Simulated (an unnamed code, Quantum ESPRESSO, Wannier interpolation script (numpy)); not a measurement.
## Turning the moments of free-standing square Ni monolayer, spacing 2.356 A

The moments of free-standing square Ni monolayer, spacing 2.356 A are set along different axes. Does the Hall vector follow them, and does its size change?

Program: the unnamed code. Level of theory: PBEsol, plane waves, spinors with spin–orbit coupling; Wannier interpolation. Results are calculated unless marked as measured.

**1. Set-up**

The cell holds 1 atom: 1 Ni. Its edges and angles: a = 2.356 Å, b = 2.356 Å, c = 14.000 Å, α = 90.0°, β = 90.0°, γ = 90.0°. model lattice. Vacuum lies along c.

 

**2. Self-consistent run, the unnamed code**

Without spin–orbit coupling the anomalous Hall conductivity of a collinear magnet vanishes, so the run uses two-component states. It also sets the energy scale for the windows of the Wannier step. With the coupling on, the direction of the moments lowers the symmetry and decides which components may be finite. A path through the zone is solved too, as a test for the model.

Starting order: parallel moments, majority spin along (0.00, 0.00, 1.00).

input.yaml

```yaml
crystal:
  lattice:
    - [2.356, 0.0, 0.0]
    - [0.0, 2.356, 0.0]
    - [0.0, 0.0, 14.0]
  atoms:
    - { symbol: Ni, position: [0.0, 0.0, 0.5], spin: 1.0, spin_axis: [0.0, 0.0, 1.0] }
kpoints:
  mp_grid: { grid: [9, 9, 1] }
  band_path:
    path: [[0.0, 0.0, 0.0], [0.0, 0.5, 0.0], [0.5, 0.5, 0.0], [0.0, 0.0, 0.0]]
    npoints: 15
scf:
  occupations: { method: fermi_dirac, width: 0.05 }
  n_extra_bands: 10
  max_iter: 120
hamiltonian:
  xc: pbesol
  pseudopotentials: { kind: nc_fr }
magnetization:
  noncollinear: true
  spin_orbit: true
basis:
  ecutwfc: 1070.0
output:
  write_bands: true
  eigenvalues: true
checkpoint:
  write: ck
```

Run with:

```bash
> dft run input.yaml --threads 2 --pin off --max-ram 6144MiB --backend cpu --events-out ev --progress --plain --runs-dir out
```

Numbers of over 12 decimals in the logs are rounded to 6 here.

The program printed:

```text
Warning: basis.ecutwfc = 1070 eV is below the records' recommended 1333.357926 eV, and the density's cutoff is lower with it unless basis.ecutrho_ratio is high enough to keep the records' density cutoff: compare with a run at a higher cutoff
scf.n_extra_bands = 10 over 18 filled bands (N_el = 18.0): the run solves 28 bands
Engine: dft, aarch64-unknown-linux-gnu
Pseudopotentials: kind: nc_fr
[...]
k-point 0: bands = [... 14 lower, -2.8620, -2.7935, -2.5719, -1.6698, -1.5704, -1.3636, -0.9579, -0.8606, ... 6 higher]
  k-point 1: bands = [... 14 lower, -3.0058, -2.8069, -2.6857, -2.1614, -1.5999, -1.4868, -0.2981, -0.2266, ... 6 higher]
  k-point 2: bands = [... 14 lower, -2.9690, -2.8276, -2.7930, -2.7090, -1.7871, -1.5580, 0.9891, 1.0666, ... 6 higher]
  k-point 14: bands = [... 14 lower, -2.5570, -1.9623, -1.8681, -0.9996, 4.3765, 4.4544, 6.0238, 6.0842, ... 6 higher]
[key lines of the parts left out:]
SCF converged after 13 iterations
Magnetization: |M| = 0.8997 μB,  M = (+0.0000, +0.0000, +0.8997) μB
Free energy (F): -4559.414983 eV
Fermi energy:    -1.843248 eV
```

The job ended after 34 s (2 threads of Arm Neoverse V2, shared host; peak memory 0.7 GiB; 68 s of CPU time).

Read from the output:

```
Fermi energy  : -1.843 eV
magnetization : 0.8997 μB
```

The run ends ferromagnetic, in the typed pattern.

The cutoff lies under the one recommended for these potentials, to save time; total energies need not be converged at it.

**3. Wannier functions**

The dense sums are done on a tight-binding model made from this coarse mesh. The frozen window covers the Fermi energy, where the model has to be best; the outer window reaches high to give the trial orbitals states to project on.

Trial orbitals: Ni 4s, Ni 4p and Ni 3d (18 spinor functions). The windows are counted from the Fermi energy of the run before: outer to 38.0 eV above it, frozen to 3.0 eV.

input.yaml, the sections that differ from step 2:

```yaml
kpoints:
  mp_grid: { grid: [9, 9, 1] }
checkpoint:
  read: ck
  post_process_only: true
output:
  wannier:
    kmesh: [6, 6, 1]
    projections:
      - { species: Ni, l: s, shell: 4 }
      - { species: Ni, l: p, shell: 4 }
      - { species: Ni, l: d, shell: 3 }
    seedname: w
    disentanglement:
      window: [-7.49, 36.16]
      frozen_window: [-7.49, 1.16]
      conv_tol: 1.0e-07
      mix: 1.0
    minimise: true
    conv_tol: 1.0e-05
    max_iter: 1500
    write_tb: true
    ahc: { kmesh: [18, 18, 1], sigma_tolerance_s_per_cm: 50.0 }
# crystal, scf, hamiltonian, magnetization, basis: as in step 2
```

The program printed:

```text
[...]
Ni: the file doesn't list 4p, so it is added from the neutral free atom
[...]
Crystal: 1 atoms, lattice volume = 77.710 Å³
Basis set: ecut = 1070 eV, 6147 PW (Γ)
Bands: 28, of which v1, the nominal top of the filled ones, is band 18 counted from 1 (17 counted from 0)
Symmetry: 8 space group operations + 8 with time reversal
[...]
k-points: 15 of 81 (time reversal used)
[...]
WARN: <dir> 344 periodic images of 294 elements of H(R) lie 4.88e-4 to 1.95e-3 Å beyond their element's nearest image, near the 9.77e-4 Å window within which an element is shared among its images; whether they share it moves the interpolated H(k) by 6.9e-2 eV (Frobenius norm, root mean square over the Brillouin zone); at the model's own mesh points H(k) does not change
[key lines of the parts left out:]
Magnetization: |M| = 0.8997 μB,  M = (+0.0000, -0.0000, +0.8997) μB
Free energy (F): -4559.414983 eV
Fermi energy:    -1.843248 eV
```

Elapsed: 2 min, on 2 threads; peak memory 1.1 GiB.

This step gave:

| Property | Result |
| --- | --- |
| gauge-invariant spread | 12.42 Å² |
| total spread | 15.50 Å² |
| line searches of the spread | 49 |
| subspace iterations | 53 |
| mean miss of frozen states between mesh points | 0.01801 eV |

The run warns that some states missed the solver's threshold; the test on the path below shows whether that reached the model.

**4. Sums over the zone**

The Berry curvature peaks sharply where spin–orbit coupling splits states near the Fermi energy, so the sum is repeated on finer meshes, and a temperature smooths the occupation step.

A script picks the subspace from the projections, lowers the spread by a short descent, and takes spin and orbital operators from the orthonormalised projections. Pairs of states closer than 0.02 eV are damped in the spin and orbital sums (the key broadening serves the optics alone). Meshes are rounded to multiples of the Wannier mesh, and the results are averaged over the point group, which imposes its zeros and equalities. The tops of the windows are set anew from the energies on the Wannier mesh. The key l_leaves_out drops the listed p shells from the orbital operator. The cell holds 14.0 Å along the normal, vacuum included. Logs give S/cm of that cell; tables and results give the sheet's conductance, and components with a current or field along the normal have no meaning. The axis is that of the majority spin, which the programs print as a positive magnetization.

berry.in

```
seed = w
model = projections
fermi_energy = -1.84325
temperature = 300
threads = 2
electrons = 10
moments = -0.000 -0.000 0.930
meshes = 72 72 1  150 150 1  222 222 1
reduce_mesh = true
outer_window = -7.49 34.74
frozen_window = -7.49 1.16
subspace_iterations = 15
spread_steps = 150
start = atomic
l_leaves_out = 2  # p shells of the metals
broadening = 0.1
plane = -0.5 -0.5 -0.0  1 0 0  0 1 0
plane_points = 61
node_window = 0.2
node_mesh = 14
tight_binding_limit = true
bands_file = bands.tsv
path = 0 0 0  0 0.5 0  0.5 0.5 0  0 0 0
check_window = 1.5
```

Run with:

```bash
> python berry.py berry.in
```

The program printed:

```text
Wannier interpolation of Berry-phase quantities

 bands 106, functions 18, k-points 36 (6 6 1), neighbours 6
 states in the outer window: 72 to 96; frozen: 10 to 14
 subspace: Omega_I = 12.2292 A^2 after 15 iterations; least singular value of the projections 8.94e-02; spread descent 46 steps; share on the trial orbitals 0.9562
 total spread 19.1935 A^2
   n      centre (A)                     spread (A^2)
   1    0.0000    0.0000    6.9997     1.5304
   2    0.0000    0.0000    7.0004     1.5488
   3    0.0000    0.0000    7.0004     2.1621
   4    0.0000    0.0000    6.9996     2.1874
   5    0.0000    0.0000    7.0000     1.8141
   6    0.0000    0.0000    7.0000     1.8385
[...]
sums are averaged over 16 operations of the point group (8 with time reversal)
 Fermi level of the model for 10 electrons at 300 K: -1.8739 eV (-31 meV from the typed one)

 bands on the path within 1.5 eV of the Fermi level: miss against the run's own, r.m.s. 20.4 meV, largest 163 meV (616 levels)
 model ready after 3 s

 anomalous Hall conductivity at the Fermi level (S/cm)
   mesh            T = 0: yz          zx          xy    |  T: yz          zx          xy       seconds   points summed
   72   72    1          0.0         0.0       118.1  |         0.0         0.0       122.5       1.3      5184
  150  150    1          0.0         0.0       119.2  |         0.0         0.0       122.6       0.9      3276
  222  222    1          0.0         0.0       121.6  |         0.0         0.0       122.8       1.7      6840
 mesh 72 72 1: spin Hall z:xy x:yz y:zx      66.0       0.3       2.0; orbital     211.8    -215.5    -256.8; Nernst   0.000   0.000  -0.239
 mesh 150 150 1: spin Hall z:xy x:yz y:zx      65.7       0.3       2.1; orbital     212.6    -215.5    -258.5; Nernst   0.000   0.000  -0.246
 mesh 222 222 1: spin Hall z:xy x:yz y:zx      65.8       0.3       2.1; orbital     212.6    -215.5    -258.2; Nernst   0.000   0.000  -0.241
 without the off-diagonal position elements, mesh 150 150 1, at T:         0.0         0.0       122.1
 largest part removed by the averaging on the shifted mesh 72 72 1 (noise of model and mesh): ahc 0, shc 0, ohc 0

 at the Fermi level, T = 300 K: states below 10.000, density of states 2.759 /eV a cell
 anomalous Nernst conductivity yz zx xy (A/(m K)):     0.000     0.000    -0.241
 plasma energies xx yy zz (eV):    3.815    3.815    0.000
 spin moment of the model (muB):    0.000    0.000    0.929
 orbital moment about the atoms (muB):   0.0000   0.0000   0.0899
 spin Hall conductivity ((hbar/e) S/cm); rows current, columns field
   x         0.0        0.0        0.0
             0.0        0.0        0.3
             0.0       -2.1        0.0
   y         0.0        0.0       -0.3
             0.0        0.0        0.0
             2.1        0.0        0.0
   z         0.0       65.8        0.0
           -65.8        0.0        0.0
             0.0        0.0        0.0
 orbital (atom-centred) Hall conductivity ((hbar/e) S/cm); rows current, columns field
   x         0.0        0.0        0.0
             0.0        0.0     -215.5
             0.0      258.2        0.0
   y         0.0        0.0      215.5
             0.0        0.0        0.0
          -258.2        0.0        0.0
   z         0.0      212.6        0.0
          -212.6        0.0        0.0
             0.0        0.0        0.0
[...]
curvature map on 61 x 61 points: largest |Omega| x y z (A^2)        0.0        0.0       13.8

 touching points of neighbouring bands within 0.2 eV: 10 found (0 s; the search isn't exhaustive)
    k (fractional)              lower band  E-EF (eV)  Chern number
   0.1517   0.2296   0.0000       11      -0.082 line or unresolved
   0.2296   0.1517   0.0000       11      -0.082 line or unresolved
  -0.2070  -0.1289   0.0000       11      -0.005 line or unresolved
  -0.1290  -0.2071   0.0000       11      -0.005 line or unresolved
  -0.2687   0.1574   0.0000       11      -0.095 line or unresolved
   0.1574  -0.2685   0.0000       11      -0.095 line or unresolved
   0.4543   0.4755   0.0000        8       0.024 line or unresolved
   0.4755   0.4543   0.0000        8       0.024 line or unresolved
  -0.1533   0.2326   0.0000       11      -0.088 line or unresolved
   0.2326  -0.1533   0.0000       11      -0.088 line or unresolved

 done after 8 s
```

Elapsed: 8.5 s, on 2 threads; peak memory 0.23 GiB; 13 s of CPU time.

Counting electrons on the dense mesh moves the Fermi energy by -31 meV from the typed one; the mesh and smearing of the self-consistent run and the miss of the model all enter. All sums of the script use the moved value.

The model follows the run's bands within 1.5 eV of the Fermi energy to 20 meV r.m.s. and 163 meV at worst, inside the 50 and 400 meV that were set as limits.

On the meshes from coarse to fine the Hall conductance at 300 K reads 0.443, 0.443 and 0.444 e²/h. The last step changes it by under 1 %, so at the Fermi energy the sum has settled for this model.

On the meshes from coarse to fine the spin Hall component z:xy at 300 K reads 0.239, 0.237 and 0.238 (hbar/e) e²/h. The last step changes it by under 1 %, so at the Fermi energy the sum has settled for this model.

T = 300 K, mesh [222, 222, 1]. Anomalous Hall conductivity, xy against shift of the Fermi energy, zero at the neutral filling:

| shift of the Fermi energy (eV) | anomalous Hall conductivity, xy (e²/h) |
| --- | --- |
| -1.50 | -2.26 |
| -1.35 | -0.426 |
| -1.20 | -0.745 |
| -1.05 | -1.18 |
| -0.95 | 0.09 |
| -0.80 | 1.69 |
| -0.65 | 0.903 |
| -0.50 | 0.927 |
| -0.35 | 1.6 |
| -0.20 | 0.301 |
| -0.05 | 0.398 |
| 0.00 | 0.444 |
| 0.05 | 0.517 |
| 0.20 | 0.822 |
| 0.35 | 0.353 |
| 0.50 | 0.099 |
| 0.65 | 0.059 |
| 0.80 | 0.047 |
| 0.95 | 0.044 |
| 1.05 | 0.048 |
| 1.20 | 0.044 |
| 1.35 | 0.036 |
| 1.50 | 0.032 |

T = 300 K, mesh [222, 222, 1]. Table of spin Hall conductivity, z:xy by shift of the Fermi energy, zero at the neutral filling:

| shift of the Fermi energy (eV) | spin Hall conductivity, z:xy ((hbar/e) e²/h) |
| --- | --- |
| -1.50 | 0.198 |
| -1.40 | 0.422 |
| -1.35 | 0.351 |
| -1.25 | 0.152 |
| -1.20 | 0.108 |
| -1.10 | 0.258 |
| -1.00 | 0.736 |
| -0.95 | 0.876 |
| -0.85 | 0.48 |
| -0.75 | -0.038 |
| -0.70 | 0.103 |
| -0.60 | 0.229 |
| -0.55 | 0.297 |
| -0.45 | 0.536 |
| -0.35 | 0.739 |
| -0.30 | 0.703 |
| -0.20 | 0.214 |
| -0.10 | 0.209 |
| -0.05 | 0.222 |
| 0.00 | 0.238 |
| 0.05 | 0.265 |
| 0.10 | 0.306 |
| 0.20 | 0.353 |
| 0.30 | 0.059 |
| 0.35 | -0.05 |
| 0.45 | 0.015 |
| 0.55 | 0.061 |
| 0.60 | 0.062 |
| 0.70 | 0.059 |
| 0.75 | 0.056 |
| 0.85 | 0.052 |
| 0.95 | 0.051 |
| 1.00 | 0.051 |
| 1.10 | 0.051 |
| 1.20 | 0.048 |
| 1.25 | 0.047 |
| 1.35 | 0.043 |
| 1.40 | 0.041 |
| 1.50 | 0.038 |

**5. SCF on spinors, the unnamed code**

The moments are set along another axis, and the chain is run anew.

Starting order: parallel moments, majority spin along (1.00, 0.00, 0.00).

input.yaml, the sections that differ from step 3:

```yaml
crystal:
  lattice:
    - [2.356, 0.0, 0.0]
    - [0.0, 2.356, 0.0]
    - [0.0, 0.0, 14.0]
  atoms:
    - { symbol: Ni, position: [0.0, 0.0, 0.5], spin: 1.0, spin_axis: [1.0, 0.0, 0.0] }
kpoints:
  mp_grid: { grid: [9, 9, 1] }
  band_path:
    path: [[0.0, 0.0, 0.0], [0.0, 0.5, 0.0], [0.5, 0.5, 0.0], [0.0, 0.0, 0.0]]
    npoints: 15
output:
  write_bands: true
  eigenvalues: true
checkpoint:
  write: ck
# scf, hamiltonian, magnetization, basis: as in step 3
```

Run with:

```bash
> dft run input.yaml --threads 2 --pin off --max-ram 6144MiB --backend cpu --events-out ev --progress --plain --runs-dir out
```

The program printed:

```text
[...]
Crystal: 1 atoms, lattice volume = 77.710 Å³
Basis set: ecut = 1070 eV, 6147 PW (Γ)
Bands: 28, of which v1, the nominal top of the filled ones, is band 18 counted from 1 (17 counted from 0)
Symmetry: 4 space group operations + 4 with time reversal
[...]
k-points: 25 of 81
Projection manifold: j_resolved (fully-relativistic pseudo-atomic orbitals)
[...]
k-point 0: bands = [... 14 lower, -2.8351, -2.8319, -2.5605, -1.6307, -1.6179, -1.3508, -0.9566, -0.8611, ... 6 higher]
  k-point 1: bands = [... 14 lower, -3.0344, -2.8180, -2.6679, -2.1539, -1.6225, -1.4655, -0.2983, -0.2257, ... 6 higher]
  k-point 2: bands = [... 14 lower, -2.9731, -2.8987, -2.7330, -2.6936, -1.7956, -1.5496, 0.9888, 1.0677, ... 6 higher]
  k-point 24: bands = [... 14 lower, -2.5751, -1.9601, -1.8593, -0.9973, 4.3784, 4.4559, 6.0259, 6.0857, ... 6 higher]
[key lines of the parts left out:]
SCF converged after 13 iterations
Magnetization: |M| = 0.9017 μB,  M = (+0.9017, -0.0000, +0.0000) μB
Free energy (F): -4559.415934 eV
Fermi energy:    -1.842281 eV
```

It took 44 s on 2 threads; peak memory 0.78 GiB.

Read from the output:

```yaml
fermi_energy: -1.842 eV
magnetization: 0.9017 μB
```

The run ends ferromagnetic, in the typed pattern.

(Continued in part 2 of 2.)

[Logs and program files are shortened in this print: banners, set-up blocks, solver, clock and traceback lines can be left out without a mark of their own.]

[Logs are printed without paths, hosts, clocks, repeated set-up lines and the standing remarks that a program may print on its own settings, such as how far it seeks lower states.]

[Hosts, paths, dates, database ids (printed as entryN), source tags and the programs' standing remarks are cut or masked in the printed files.]

[Where a cell is said to come from a database of computed structures, the database is the Materials Project.]

[Lattice constants of own cells that a recipe calls measured were typed without a cited source.]

[This study's Quantum ESPRESSO runs used version 7.5.]
